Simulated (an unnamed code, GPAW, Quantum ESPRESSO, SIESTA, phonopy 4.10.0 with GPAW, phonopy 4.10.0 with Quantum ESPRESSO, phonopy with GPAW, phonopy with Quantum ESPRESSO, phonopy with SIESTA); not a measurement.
# Ca3Hf (Fm-3m): frozen phonons in the unit cell

Aim: the zone-centre modes of Ca3Hf (Fm-3m) from the forces on displaced atoms, in more than one program.

Calculated with Quantum ESPRESSO 7.5; DFT PBE, scalar-relativistic, plane waves, JTH PAW pseudopotentials (first level).

Report form: the programs' logs are mostly left out.

The structure was built from a prototype and need not be the compound's stable phase.

## (1) The structure

It takes space group Fm-3m (No. 225, cubic). Conventional cell: a = 8.289 Å, b = 8.289 Å, c = 8.289 Å, α = 90.00°, β = 90.00°, γ = 90.00°. Nearest to Hf lie 8 Ca at 3.59 Å. Nearest to Ca lie 8 Ca at 3.59 Å. Nearest to Ca lie 4 Ca at 3.59 Å and 4 Hf at 3.59 Å. Farther neighbours are not listed.

## (2) A probe with smearing

A cheap run with smearing and empty bands tells whether the crystal has a gap, which sets the smearing width and the k meshes later on.

This step: DFT PBE, scalar-relativistic, plane waves, PAW; PAW set soft_1 (unnamed code).

input.yaml reads:

```yaml
crystal:
  lattice:
    - [-4.14439171, 0.0, 4.14439171]
    - [0.0, 4.14439171, 4.14439171]
    - [-4.14439171, 4.14439171, 0.0]
  atoms:
    - { symbol: Hf, position: [0.0, 0.0, 0.0] }
    - { symbol: Ca, position: [0.5, 0.5, 0.5] }
    - { symbol: Ca, position: [0.75, 0.75, 0.75] }
    - { symbol: Ca, position: [0.25, 0.25, 0.25] }
kpoints:
  mp_grid: { grid: [4, 4, 4] }
hamiltonian:
  xc: pbe
  pseudopotentials: { kind: paw, paw: { folder: soft_1 } }
scf:
  occupations: { method: gaussian, width: 0.1 }
output:
  forces: true
  stress: true
  eigenvalues: true
```

Started as:

```
$ dft run input.yaml --threads 4 --pin off --max-ram 9216MiB --backend cpu --events-out ev --progress --plain --runs-dir out
```

It took 0.82 s on 4 threads of Arm Neoverse V2, shared host; peak memory 0.42 GiB.

Numbers from this step:

| Property | Result |
| --- | --- |
| pressure | -1.517 GPa |
| volume per atom | 35.59 Å³ |
| gap on the k-mesh | 0 eV |

No gap opens on this mesh, so smearing is kept; the start stands at -1.5 GPa.

## (3) The level's own cell, Quantum ESPRESSO PBE

A level has its own equilibrium cell, which is sought here; levels that aren't relaxed below take the first one's cell. Plane waves with JTH PAW potentials: the basis doesn't move with the atoms and converges with the cutoff.

This step: DFT PBE, scalar-relativistic, plane waves, JTH PAW pseudopotentials (Quantum ESPRESSO 7.5).

relax.py reads:

```python
import os
import numpy as np
from ase.io import read, write
from ase.calculators.espresso import Espresso, EspressoProfile
from ase.constraints import FixSymmetry
from ase.optimize import BFGS
from ase.filters import FrechetCellFilter

def calculator(label):
    return Espresso(profile=EspressoProfile(command='mpirun -n 4 pw.x -nk 4', pseudo_dir=os.path.abspath('pseudo')), directory=label,
                    pseudopotentials={'Hf': 'Hf.upf', 'Ca': 'Ca.upf'}, kpts=(10, 10, 10),
                    input_data=dict(ecutwfc=54.0, ecutrho=270.0, occupations='smearing', smearing='fd', degauss=0.00735, conv_thr=1e-10,
                                    mixing_beta=0.7, electron_maxstep=200, tprnfor=True, tstress=True, disk_io='none'))

atoms = read('POSCAR')
atoms.set_constraint(FixSymmetry(atoms, symprec=1e-3))
atoms.calc = calculator('relax')
opt = BFGS(FrechetCellFilter(atoms), trajectory='relax.traj')
if not opt.run(fmax=0.002, steps=80):
    raise RuntimeError('relaxation not converged')
print('cell', atoms.cell.cellpar().round(4), 'volume per atom', round(atoms.get_volume() / len(atoms), 4))
```

POSCAR reads:

```
Hf Ca
 1.0000000000000000
    -4.1443917099999998    0.0000000000000000    4.1443917099999998
     0.0000000000000000    4.1443917099999998    4.1443917099999998
    -4.1443917099999998    4.1443917099999998    0.0000000000000000
 Hf  Ca 
   1   3
Direct
 -0.0000000000000000  0.0000000000000000 -0.0000000000000000
  0.5000000000000000  0.5000000000000000  0.5000000000000000
  0.7500000000000000  0.7500000000000000  0.7499999999999999
  0.2500000000000000  0.2500000000000000  0.2500000000000000
```

Started as:

```
$ python relax.py
```

Step by step:

```csv
step,energy less that of the first step (eV),volume (Å³)
1,0.0000,142.37
2,-0.0043,141.86
3,-0.0367,133.90
4,-0.0369,134.05
```

```
conventional cell, symmetrised  before  after  change
                         a (Å)   8.289  8.124  -2.0 %
                         b (Å)   8.289  8.124  -2.0 %
                         c (Å)   8.289  8.124  -2.0 %
              volume (Å³/atom)   35.59  33.51  -5.8 %
```

The relaxed structure:

```
CELL_PARAMETERS angstrom
-4.06209 0.00000 4.06209
0.00000 4.06209 4.06209
-4.06209 4.06209 0.00000
ATOMIC_POSITIONS crystal
Hf 0.00000 0.00000 0.00000
Ca 0.50000 0.50000 0.50000
Ca 0.75000 0.75000 0.75000
Ca 0.25000 0.25000 0.25000
```

Numbers from this step:

| Item | Value |
| --- | --- |
| volume per atom | 33.51 Å³ |

The cutoff is raised for this step, since the stress converges more slowly than the forces and a low one would shrink the cell.

## (4) Displaced cells, Quantum ESPRESSO PBE (own cell)

At the zone centre all cells move alike, so single atoms of the unit cell are moved, by 0.01 Å along the few directions that symmetry leaves unlike.

forces.py reads:

```python
import os
import numpy as np
from ase.io import read, write
from ase.calculators.espresso import Espresso, EspressoProfile
from glob import glob

def calculator(label):
    return Espresso(profile=EspressoProfile(command='mpirun -n 4 pw.x -nk 4', pseudo_dir=os.path.abspath('pseudo')), directory=label,
                    pseudopotentials={'Hf': 'Hf.upf', 'Ca': 'Ca.upf'}, kpts=(10, 10, 10),
                    input_data=dict(ecutwfc=40.0, ecutrho=200.0, occupations='smearing', smearing='fd', degauss=0.00735, conv_thr=1e-10,
                                    mixing_beta=0.7, electron_maxstep=200, tprnfor=True, tstress=False, disk_io='none'))

forces = []
for name in sorted(glob('POSCAR-*')):
    atoms = read(name, format='vasp')
    atoms.calc = calculator(name.replace('POSCAR', 'disp'))
    forces.append(atoms.get_forces())
    print(name, 'energy', round(atoms.get_potential_energy(), 6), 'eV  largest force', round(float(abs(forces[-1]).max()), 5), 'eV/A', flush=True)
np.save('forces.npy', np.array(forces))
```

POSCAR reads:

```
Hf Ca
 1.0000000000000000
    -4.0620897000000005    0.0000000000000000    4.0620897000000005
     0.0000000000000000    4.0620897000000005    4.0620897000000005
    -4.0620897000000005    4.0620897000000014    0.0000000000000000
 Hf  Ca 
   1   3
Direct
 -0.0000000000000000  0.0000000000000000 -0.0000000000000000
  0.4999999999999999  0.5000000000000000  0.5000000000000001
  0.7500000000000001  0.7500000000000001  0.7499999999999998
  0.2499999999999999  0.2500000000000000  0.2500000000000001
```

displace.py reads:

```python
import phonopy
from phonopy.interface.calculator import read_crystal_structure, write_supercells_with_displacements

cell, info = read_crystal_structure('POSCAR', interface_mode='vasp')
ph = phonopy.Phonopy(cell, supercell_matrix=[1, 1, 1], primitive_matrix='P')
ph.generate_displacements(distance=0.01)
write_supercells_with_displacements('vasp', ph.supercell, ph.supercells_with_displacements)
ph.save('phonopy_disp.yaml')
print(len(ph.supercells_with_displacements), 'displaced supercells of', len(ph.supercell), 'atoms')
```

Started as:

```
$ python displace.py
$ python forces.py
```

The largest force components lie between 0.018 and 0.023 eV/Å. The forces are taken at 40 Ry, well under the cutoff of the relaxation, so they carry a larger basis error.

## (5) Force constants by phonopy, Quantum ESPRESSO PBE (own cell)

Forces over shifts give the constants, symmetry fills in the rest, and the drift of the forces is removed so that the acoustic modes vanish at Γ.

phonons.py reads:

```python
import numpy as np
import phonopy

ph = phonopy.load('phonopy_disp.yaml', produce_fc=False, is_nac=False)
f = np.load('forces.npy')
ph.forces = f - f.mean(axis=1, keepdims=True)
ph.produce_force_constants()
ph.symmetrize_force_constants()
ph.run_qpoints([[0, 0, 0]])
print('THz', np.round(ph.qpoints.frequencies[0], 3))
ph.set_irreps([0, 0, 0], degeneracy_tolerance=0.05)
ph.show_irreps()
```

Started as:

```
$ python phonons.py
```

Worked out from the results:

| Item | Value |
| --- | --- |
| highest optical zone-centre mode (no LO-TO term) | 185.6 cm⁻¹ |
| lowest optical zone-centre mode | 89.31 cm⁻¹ |

No LO-TO term; unit eigenvectors of the mass-weighted matrix. Modes at Γ, with each element's share of the kinetic energy:

| mode | frequency (cm⁻¹) | symmetry | Hf % | Ca % |
| --- | --- | --- | --- | --- |
| 1 | 0.0 | T1u | 60 | 40 |
| 2 | 0.0 | T1u | 60 | 40 |
| 3 | 0.0 | T1u | 60 | 40 |
| 4 | 89.3 | T1u | 38 | 62 |
| 5 | 89.3 | T1u | 38 | 62 |
| 6 | 89.3 | T1u | 38 | 62 |
| 7 | 154.2 | T2g | 0 | 100 |
| 8 | 154.2 | T2g | 0 | 100 |
| 9 | 154.2 | T2g | 0 | 100 |
| 10 | 185.6 | T1u | 3 | 97 |
| 11 | 185.6 | T1u | 3 | 97 |
| 12 | 185.6 | T1u | 3 | 97 |

Displacements in mode 6 (89.3 cm⁻¹), the largest set to 1:
```
Hf1  0.00 -0.01 -0.45
Ca2  0.00  0.03  1.00
Ca3  0.00  0.01  0.50
Ca4  0.00  0.01  0.50
```

Displacements in mode 8 (154.2 cm⁻¹), the largest set to 1:
```
Hf1  0.00  0.00  0.00
Ca2  0.00  0.00  0.00
Ca3  0.00  0.00 -1.00
Ca4  0.00  0.00  1.00
```

The lowest optical mode at Γ lies at 89 cm⁻¹.

## (6) Relaxing the cell, GPAW PBE

A level has its own equilibrium cell, which is sought here; levels that aren't relaxed below take the first one's cell. Plane waves don't move with the atoms and converge with the cutoff; the PAW setups add fixed atomic parts.

This step: DFT PBE, scalar-relativistic, plane waves, GPAW PAW setups (GPAW 26.7.0).

relax.py reads:

```python
import os
import numpy as np
from ase.io import read, write
from gpaw import GPAW, PW, FermiDirac
from ase.constraints import FixSymmetry
from ase.optimize import BFGS
from ase.filters import FrechetCellFilter

def calculator(label):
    return GPAW(mode=PW(650), xc='PBE', kpts={'size': (10, 10, 10), 'gamma': True}, occupations=FermiDirac(0.1),
                convergence={'forces': 1e-4, 'density': 1e-7}, maxiter=200, txt=label + '.txt')

atoms = read('POSCAR')
atoms.set_constraint(FixSymmetry(atoms, symprec=1e-3))
atoms.calc = calculator('relax')
opt = BFGS(FrechetCellFilter(atoms), trajectory='relax.traj')
if not opt.run(fmax=0.002, steps=80):
    raise RuntimeError('relaxation not converged')
print('cell', atoms.cell.cellpar().round(4), 'volume per atom', round(atoms.get_volume() / len(atoms), 4))
```

POSCAR is that of step 4.

Started as:

```
$ mpirun -n 4 gpaw python relax.py
```

Relaxation path:

| step | energy less that of the first step (eV) | volume (Å³) |
| --- | --- | --- |
| 1 | 0.0000 | 134.05 |
| 2 | -0.0001 | 134.12 |
| 3 | -0.0008 | 135.05 |

```
conventional cell, symmetrised  before  after  change
                         a (Å)   8.124  8.144  +0.2 %
                         b (Å)   8.124  8.144  +0.2 %
                         c (Å)   8.124  8.144  +0.2 %
              volume (Å³/atom)   33.51  33.76  +0.7 %
```

Final coordinates:

```
Hf Ca
1.0
    -4.07211    0.00000    4.07211
     0.00000    4.07211    4.07211
    -4.07211    4.07211    0.00000
Hf Ca
1 3
Cartesian
  0.0000 0.0000 0.0000
  -4.0721 4.0721 4.0721
  -6.1082 6.1082 6.1082
  -2.0361 2.0361 2.0361
```

Numbers from this step:

- volume per atom: 33.76 Å³

Its volume is 0.7 % above that of the first level. The cutoff is raised for this step, since the stress converges more slowly than the forces and a low one would shrink the cell.

## (7) Displaced cells, GPAW PBE (own cell)

forces.py reads:

```python
import os
import numpy as np
from ase.io import read, write
from gpaw import GPAW, PW, FermiDirac
from glob import glob
from ase.parallel import parprint, world

def calculator(label):
    return GPAW(mode=PW(500), xc='PBE', kpts={'size': (10, 10, 10), 'gamma': True}, occupations=FermiDirac(0.1),
                convergence={'forces': 1e-4, 'density': 1e-7}, maxiter=200, txt=label + '.txt')

forces = []
for name in sorted(glob('POSCAR-*')):
    atoms = read(name, format='vasp')
    atoms.calc = calculator(name.replace('POSCAR', 'disp'))
    forces.append(atoms.get_forces())
    parprint(name, 'energy', round(atoms.get_potential_energy(), 6), 'eV  largest force', round(float(abs(forces[-1]).max()), 5), 'eV/A', flush=True)
if world.rank == 0:
    np.save('forces.npy', np.array(forces))
```

POSCAR reads:

```
Hf Ca
 1.0000000000000000
    -4.0721058000000010    0.0000000000000000    4.0721058000000019
     0.0000000000000000    4.0721058000000010    4.0721058000000019
    -4.0721058000000010    4.0721058000000019    0.0000000000000000
 Hf  Ca 
   1   3
Direct
  0.0000000000000000  0.0000000000000000 -0.0000000000000000
  0.5000000000000001  0.4999999999999999  0.5000000000000000
  0.7500000000000002  0.7499999999999998  0.7500000000000002
  0.2500000000000001  0.2500000000000000  0.2500000000000000
```

displace.py is that of step 4.

Started as:

```
$ python displace.py
$ mpirun -n 4 gpaw python forces.py
```

Worked out from the results:

| Property | Result |
| --- | --- |
| net force left over, by displaced cell | 0, 0, 0 eV/Å |

The largest force components lie between 0.018 and 0.022 eV/Å.

## (8) Force constants by phonopy, GPAW PBE (own cell)

phonons.py is that of step 5.

Started as:

```
$ python phonons.py
```

Numbers from this step:

```
highest optical zone-centre mode (no LO-TO term) : 185.1 cm⁻¹
lowest optical zone-centre mode                  : 89.11 cm⁻¹
```

No LO-TO term; unit eigenvectors of the mass-weighted matrix. The modes at Γ (shares of kinetic energy by element, %):

```
mode  frequency (cm⁻¹)  symmetry  Hf %  Ca %
   1               0.0       T1u    60    40
   2               0.0       T1u    60    40
   3               0.0       T1u    60    40
   4              89.1       T1u    38    62
   5              89.1       T1u    38    62
   6              89.1       T1u    38    62
   7             153.8       T2g     0   100
   8             153.8       T2g     0   100
   9             153.8       T2g     0   100
  10             185.1       T1u     3    97
  11             185.1       T1u     3    97
  12             185.1       T1u     3    97
```

The highest optical mode goes from 185.6 cm⁻¹ in the first level to 185.1 cm⁻¹, in a cell 0.7 % larger.

## (9) The two compared: Quantum ESPRESSO PBE JTH PAW 40 (own cell) and GPAW PBE 500 (own cell)

Modes are matched by rank at each shared wavevector, so modes of unlike symmetry can be paired where their order differs.

Worked out from the results:

* root-mean-square difference: 0.42 cm⁻¹
* largest difference: 0.59 cm⁻¹

Mode numbers are those of the first run; the acoustic modes at Γ are left out. Frequencies side by side, by row:

```csv
q (reciprocal lattice),mode,Quantum ESPRESSO PBE JTH PAW 40 (own cell) (cm⁻¹),GPAW PBE 500 (own cell) (cm⁻¹)
0 0 0,4,89.31,89.11
0 0 0,5,89.31,89.11
0 0 0,6,89.31,89.11
0 0 0,7,154.2,153.8
0 0 0,8,154.2,153.8
0 0 0,9,154.2,153.8
0 0 0,10,185.6,185.1
0 0 0,11,185.6,185.1
0 0 0,12,185.6,185.1
```

The largest difference on the solved modes is 0.59 cm⁻¹, 0.32 % of the first level's highest frequency.

## (10) Relaxing the cell, SIESTA PBE DZP

A level has its own equilibrium cell, which is sought here; levels that aren't relaxed below take the first one's cell. Strictly confined atomic orbitals (DZP) keep the basis small; forces then carry an error of the basis and a ripple from the real-space grid.

This step: DFT PBE, numerical atomic orbitals (DZP), PseudoDojo norm-conserving pseudopotentials converted to PSML (SIESTA 5.4.2).

relax.py reads:

```python
import os
import numpy as np
from ase.io import read, write
from ase.units import Rydberg
from ase.calculators.siesta import Siesta
from ase.calculators.siesta.parameters import Species
from ase.constraints import FixSymmetry
from ase.optimize import BFGS
from ase.filters import FrechetCellFilter

def calculator(label):
    return Siesta(label='siesta', directory=label, command='mpirun -n 4 siesta < PREFIX.fdf > PREFIX.out', xc='PBE', basis_set='DZP',
                  energy_shift=0.002 * Rydberg, mesh_cutoff=800 * Rydberg, spin='non-polarized', pseudo_path=os.path.abspath('pseudo'), symlink_pseudos=True,
                  species=[Species(symbol=e, basis_set='DZP', pseudopotential=e + '.psml') for e in ['Hf', 'Ca']],
                  fdf_arguments={'kgrid.MonkhorstPack': ['10 0 0 0.0', '0 10 0 0.0', '0 0 10 0.0'], 'SCF.DM.Tolerance': 1e-6, 'MaxSCFIterations': 200, 'SCF.MustConverge': True,
                                 'ElectronicTemperature': '0.1 eV', 'SCF.Mixer.Weight': 0.2, 'SCF.Mixer.History': 8, 'Diag.ParallelOverK': True,
                                 'Grid.CellSampling': ['0.5 0.5 0.0', '0.5 0.0 0.5', '0.0 0.5 0.5']})

atoms = read('POSCAR')
atoms.set_constraint(FixSymmetry(atoms, symprec=1e-3))
atoms.calc = calculator('relax')
opt = BFGS(FrechetCellFilter(atoms), trajectory='relax.traj')
if not opt.run(fmax=0.002, steps=80):
    raise RuntimeError('relaxation not converged')
print('cell', atoms.cell.cellpar().round(4), 'volume per atom', round(atoms.get_volume() / len(atoms), 4))
```

POSCAR reads:

```
Hf Ca
 1.0000000000000000
    -4.0620897000000005    0.0000000000000000    4.0620897000000005
     0.0000000000000000    4.0620897000000005    4.0620897000000005
    -4.0620897000000005    4.0620897000000014    0.0000000000000000
 Hf  Ca 
   1   3
Direct
 -0.0000000000000000  0.0000000000000000 -0.0000000000000000
  0.4999999999999999  0.5000000000000000  0.5000000000000001
  0.7500000000000001  0.7500000000000001  0.7499999999999998
  0.2499999999999999  0.2500000000000000  0.2500000000000001
```

Started as:

```
$ python relax.py
```

The steps of the relaxation:

```csv
step,energy less that of the first step (eV),volume (Å³)
1,0.0000,134.05
2,-0.0675,135.91
3,-0.4316,156.77
4,-0.4378,159.89
5,-0.4379,160.36
```

| conventional cell, symmetrised | before | after | change |
| --- | --- | --- | --- |
| a (Å) | 8.124 | 8.624 | +6.2 % |
| b (Å) | 8.124 | 8.624 | +6.2 % |
| c (Å) | 8.124 | 8.624 | +6.2 % |
| volume (Å³/atom) | 33.51 | 40.09 | +19.6 % |

Final coordinates:

```
CELL_PARAMETERS angstrom
-4.31208 0.00000 4.31208
0.00000 4.31208 4.31208
-4.31208 4.31208 0.00000
ATOMIC_POSITIONS crystal
Hf 0.00000 0.00000 0.00000
Ca 0.50000 0.50000 0.50000
Ca 0.75000 0.75000 0.75000
Ca 0.25000 0.25000 0.25000
```

Numbers from this step:

- volume per atom: 40.09 Å³

Its volume is 19.6 % above that of the first level, more than one functional should allow: the basis or the potentials of one of the two are at fault.

(Part 1 of 2 ends here.)

[Host names and launcher messages were left out of these logs when they were recorded.]

[Logs are printed without paths, hosts, clocks, repeated set-up lines and the standing remarks that a program may print on its own settings, such as how far it seeks lower states.]

[Hosts, paths, dates, database ids (printed as entryN), source tags and the programs' standing remarks are cut or masked in the printed files.]
